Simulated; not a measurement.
# The 1T-GeSe2 bilayer (AA) under a gate, part 3 of 3

How does the 1T-GeSe2 bilayer (AA) take up charge from its gate?

Plane-wave DFT, PBE-D3(BJ), built-in PAW.

So far. Step 8 (Gated layer, added electrons 15×10¹³ per cm²): Against the uncharged case this takes +12.48 V.

## Step 9: Gated layer, added electrons -15×10¹³ per cm²

input.yaml

```yaml
crystal:
  lattice:
    - [3.592771245, 0.0, 0.0]
    - [-1.7963856225, 3.1114311682, 0.0]
    - [0.0, 0.0, 47.2870926967]
  atoms:
    - { symbol: Se, position: [0.6666666667, 0.3333333333, 0.404973089] }
    - { symbol: Ge, position: [0.0, 0.0, 0.437087146] }
    - { symbol: Se, position: [0.3333333333, 0.6666666667, 0.4692454142] }
    - { symbol: Se, position: [0.6666666667, 0.3333333333, 0.5307545858] }
    - { symbol: Ge, position: [0.0, 0.0, 0.562912854] }
    - { symbol: Se, position: [0.3333333333, 0.6666666667, 0.595026911] }
  periodic: [true, true, false]
  symmetry: { detect: true }
total_charge: 0.16768
kpoints:
  mp_grid: { grid: [36, 36, 1] }
  band_path:
    path: [[0, 0, 0], [0.5, 0, 0], [0.33333333, 0.33333333, 0], [0, 0, 0]]
    npoints: 16
hamiltonian:
  xc: pbe
  dispersion: d3bj
scf:
  occupations: { method: fermi_dirac, width: 0.05 }
  convergence: { dr2_threshold: 1.0e-10 }
output:
  forces: true
  eigenvalues: true
  dos: { projected: true, e_range: [-3, 3], de: 0.01 }
  write_potential: true
  write_density: true
  volumetric_format: npy
  elf: true
external_charges:
  - { charge: 0, barrier: 10, axis: 3, height: 32.637, sigma: 0.25 }
  - { charge: -0.16768, axis: 3, height: 34.137, sigma: 0.5 }
```

Run with:

```sh
$ dft run input.yaml --threads 4 --pin off --max-ram 12288MiB --backend cpu --events-out ev --progress --plain --runs-dir out
```

Numbers of over 12 decimals in the logs are rounded to 6 here.

Output:

```text
[...]
Crystal: 6 atoms, lattice volume = 528.606 Å³
Basis set: ecut = 420 eV, 10167 PW (Γ), exchange–correlation on 50×50×640 points (8 copies of the dense FFT grid, shifted against one another)
Bands: 56, of which v1, the nominal top of the filled ones, is band 46 counted from 1 (45 counted from 0)
Symmetry: 6 space group operations
k-points: 127 of 1296 (time reversal used)
[...]
k-point 0: bands = [... 42 lower, -12.5626, -12.5626, -12.4221, -12.4221, -11.2681, -10.4520, -9.1432, -8.9922, ... 6 higher]
  k-point 1: bands = [... 42 lower, -12.6101, -12.5394, -12.4721, -12.3981, -11.1651, -10.4069, -9.0716, -8.9267, ... 6 higher]
  k-point 2: bands = [... 42 lower, -12.7399, -12.6273, -12.4943, -12.3490, -10.9259, -10.3085, -8.9028, -8.7549, ... 6 higher]
  k-point 126: bands = [... 42 lower, -14.0262, -13.9849, -13.2640, -13.1577, -11.6196, -10.8686, -7.7232, -7.6560, ... 6 higher]
[key lines of the parts left out:]
SCF converged after 13 iterations
Free energy (F): -30466.809119 eV
Fermi energy:    -12.403244 eV
```

Wall time 3.2 min (4 threads of Arm Neoverse V2, shared host); peak memory 2.6 GiB; 13 min of CPU time.

The density of states has structure finer than the step of the table below, so its rows give means over 0.2 eV, whole bins alone (the curve runs from -3 to 1.99 eV). Peaks (eV: height): -2.56: 7.05, -1.48: 9.49, -1.38: 8.09, -1.02: 8.26, -0.91: 11.2, -0.70: 10.7, 1.53: 5.29.

Table of density of states by energy, zero at the Fermi level; means over each step:

```csv
energy (eV),density of states (states/eV a cell)
-2.8,3.99
-2.6,4.83
-2.4,2.91
-2.2,2.65
-2.0,2.98
-1.8,3.53
-1.6,2.89
-1.4,7.46
-1.2,2.87
-1.0,5.16
-0.8,6.58
-0.6,7.87
-0.4,3.92
-0.2,3.87
0.0,2.48
0.2,0.617
0.4,0.968
0.6,1.37
0.8,1.97
1.0,2.89
1.2,2.19
1.4,2.29
1.6,2.77
1.8,1.96
```

Against the uncharged case this takes -13.70 V.

## Step 10: The series together

This step: plane-wave DFT, PBE-D3(BJ), built-in PAW; charging by gates.

The potential behind each gate is read from every run and counted from the uncharged case.

Voltage on the gate against the layer's Fermi level, from the uncharged case. The gate voltage by added electrons:

| added electrons (10¹³ per cm²) | gate voltage (V) |
| --- | --- |
| -15.0 | -13.7 |
| -8.0 | -7.24 |
| -3.0 | -2.69 |
| 0.0 | 0 |
| 3.0 | 2.66 |
| 8.0 | 6.99 |
| 15.0 | 12.5 |

Charge step over voltage step between neighbouring densities. Table of total capacitance by added electrons:

```csv
added electrons (10¹³ per cm²),total capacitance (µF/cm²)
-11.50,1.74
-5.50,1.76
-1.50,1.78
1.50,1.81
5.50,1.85
11.50,2.04
```

Work function of the face away from the gate. Table of work function of the far face by added electrons:

| added electrons (1e13 /cm²) | work function of the far face (eV) |
| --- | --- |
| -15.0 | 5.56 |
| -8.0 | 5.55 |
| -3.0 | 5.55 |
| 0.0 | 5.55 |
| 3.0 | 5.54 |
| 8.0 | 5.53 |
| 15.0 | 5.50 |

By hand: 10¹³ electrons per cm² are 0.001 e/Å², which by Gauss's law end a field of 0.181 V/Å. At 15×10¹³ holes per cm² the field towards a gate is 2.714 V/Å, which over the 6 Å from the outer atoms would drop 16.29 V; the run needs 13.70 V.

## Step 11: A changed input

This step: plane-wave DFT, PBE-D3(BJ), built-in PAW.

A run with a changed input: it repeats the earlier run at 3 × 10¹³ added electrons per cm² with basis.ecutwfc to 33.1 Ry and kpoints.mp_grid.grid from [36, 36, 1] to [54, 54, 1].

input.yaml, the sections that differ from step 9:

```yaml
total_charge: -0.033536
kpoints:
  mp_grid: { grid: [54, 54, 1] }
output:
  forces: true
  eigenvalues: true
  write_potential: true
  write_density: true
  volumetric_format: npy
external_charges:
  - { charge: 0, barrier: 10, axis: 3, height: 32.637, sigma: 0.25 }
  - { charge: 0.033536, axis: 3, height: 34.137, sigma: 0.5 }
basis:
  ecutwfc: "33.1 Ry"
# crystal, hamiltonian, scf: as in step 9
```

Output:

```text
[...]
Crystal: 6 atoms, lattice volume = 528.606 Å³
Basis set: ecut = 450.348442 eV, 11527 PW (Γ), exchange–correlation on 50×50×720 points (8 copies of the dense FFT grid, shifted against one another)
Bands: 56, of which v1, the nominal top of the filled ones, is band 46 counted from 1 (45 counted from 0)
Symmetry: 6 space group operations
k-points: 271 of 2916 (time reversal used)
[...]
SCF iter  11: F=-30468.961256 eV  HF=-30468.961256 eV  |F-HF|=7.64e-11  |Δ(HF+E_count)|=   1.61e-9  Δρ=5.82e-8  dr2=3.15e-11  ethr=1.00e-12  ⟨swp⟩=21.8  Hψ=114878  notcnv=0
SCF 1 converged in 11 iterations: F = -30468.961256 eV  dr2 = 3.15e-11
  Residual-converged pass: ⟨swp⟩=1.0  Hψ=16268  notcnv=0  max |occ|·‖R‖ = 7.1e-9 eV (tolerance 1.0e-8 eV)  dr2=3.15e-11  dr2_onsite=2.28e-11  max |Δocc| = 1.3e-11
[...]
SCF converged after 11 iterations
Free energy (F): -30468.961256 eV
[...]
Internal energy: -30468.948780 eV  (E = F + TS)
E sigma→0 (E₀):  -30468.955018 eV
Entropy (-TS):   -0.012476 eV (-2.079 meV/atom)
Fermi energy:    -4.210976 eV
[...]
--- Forces (eV/Å), atoms and charges each counted from 1 ---
  atom   1  Se     0.00000000    -0.00000000     0.01248726
  atom   2  Ge     0.00000000     0.00000000     0.00009953
  atom   3  Se     0.00000000     0.00000000    -0.01177214
  atom   4  Se    -0.00000000     0.00000000     0.06925426
  atom   5  Ge     0.00000000     0.00000000    -0.07300220
  atom   6  Se     0.00000000     0.00000000     0.01126033
  external charge   1     0.00000000     0.00000000     0.00077578
  external charge   2     0.00000000     0.00000000    -0.00910239
  max |Σ_I F_I| component, the external charges' with the atoms': 4.39e-7 eV/Å
--- Band table (eV; the first three rows and the last of 271) ---
  k-point 0: bands = [... 42 lower, -4.4405, -4.4405, -4.3376, -4.3376, -3.2658, -2.4170, -1.0317, -0.9161, ... 6 higher]
  k-point 1: bands = [... 42 lower, -4.4609, -4.4289, -4.3599, -4.3257, -3.2135, -2.3952, -0.9974, -0.8887, ... 6 higher]
  k-point 2: bands = [... 42 lower, -4.5238, -4.4324, -4.4014, -4.2965, -3.0773, -2.3382, -0.9043, -0.8109, ... 6 higher]
  k-point 270: bands = [... 42 lower, -5.9573, -5.9455, -5.1953, -5.1775, -3.5485, -2.8332, 0.3158, 0.3353, ... 6 higher]
```

The job ended after 6.1 min (4 threads; peak memory 5.1 GiB; 24 min of CPU time).

This step gave:

| Property | Result |
| --- | --- |
| energy at zero smearing | -30468.9550 eV |
| potential beyond the upper barrier and gate, less the barrier, from the Fermi level | 2.881 eV |

Force by atom:

```
atom  x (eV/Å)  y (eV/Å)  z (eV/Å)    size
 Se1    0.0000    0.0000    0.0125  0.0125
 Ge2    0.0000    0.0000    0.0001  0.0001
 Se3    0.0000    0.0000   -0.0118  0.0118
 Se4    0.0000    0.0000    0.0693  0.0693
 Ge5    0.0000    0.0000   -0.0730  0.0730
 Se6    0.0000    0.0000    0.0113  0.0113
```

```
                                                                                quantity  this run  earlier run  difference
potential beyond the upper barrier and gate, less the barrier, from the Fermi level (eV)     2.881        2.881     -2.0e-4
```

Nothing in the table moves by 0.01 in its unit.

## Step 12: What came out

| Quantity | Value |
| --- | --- |
| gap with uncharged gates | none |
| gate voltage at 15×10¹³ holes per cm² | -13.70 V |
| gate voltage at 15×10¹³ electrons per cm² | +12.48 V |
| total capacitance near 11.5×10¹³ holes per cm² | 1.74 µF/cm² |

**Reading.** Putting 15×10¹³ holes per cm² on the layer takes -13.70 V on the gate; how far the Fermi level moves against the bands is taken for single layers without spin and with an even electron count alone. Plates 6 Å apart would give 1.48 µF/cm² in vacuum; the computed total runs from 1.7 to 2.04 µF/cm². A value over that of the plates means that the screening charge has its centre outside the outer atoms; a low density of states works the other way. Few carriers sample few k-points, so the slopes at the lowest densities depend on the mesh and on the temperature. The gates are charged sheets behind model barriers, not atoms. Spin-orbit coupling is left out.

[Logs are printed without paths, hosts, clocks, repeated set-up lines and the standing remarks that a program may print on its own settings, such as how far it seeks lower states.]

[Hosts, paths, dates, database ids (printed as entryN), source tags and the programs' standing remarks are cut or masked in the printed files.]

[Maps of the electrostatic potential energy from the program leave out the sawtooth potential of an applied field or a dipole correction, so their vacuum need not be flat; planar profiles and work functions include it.]
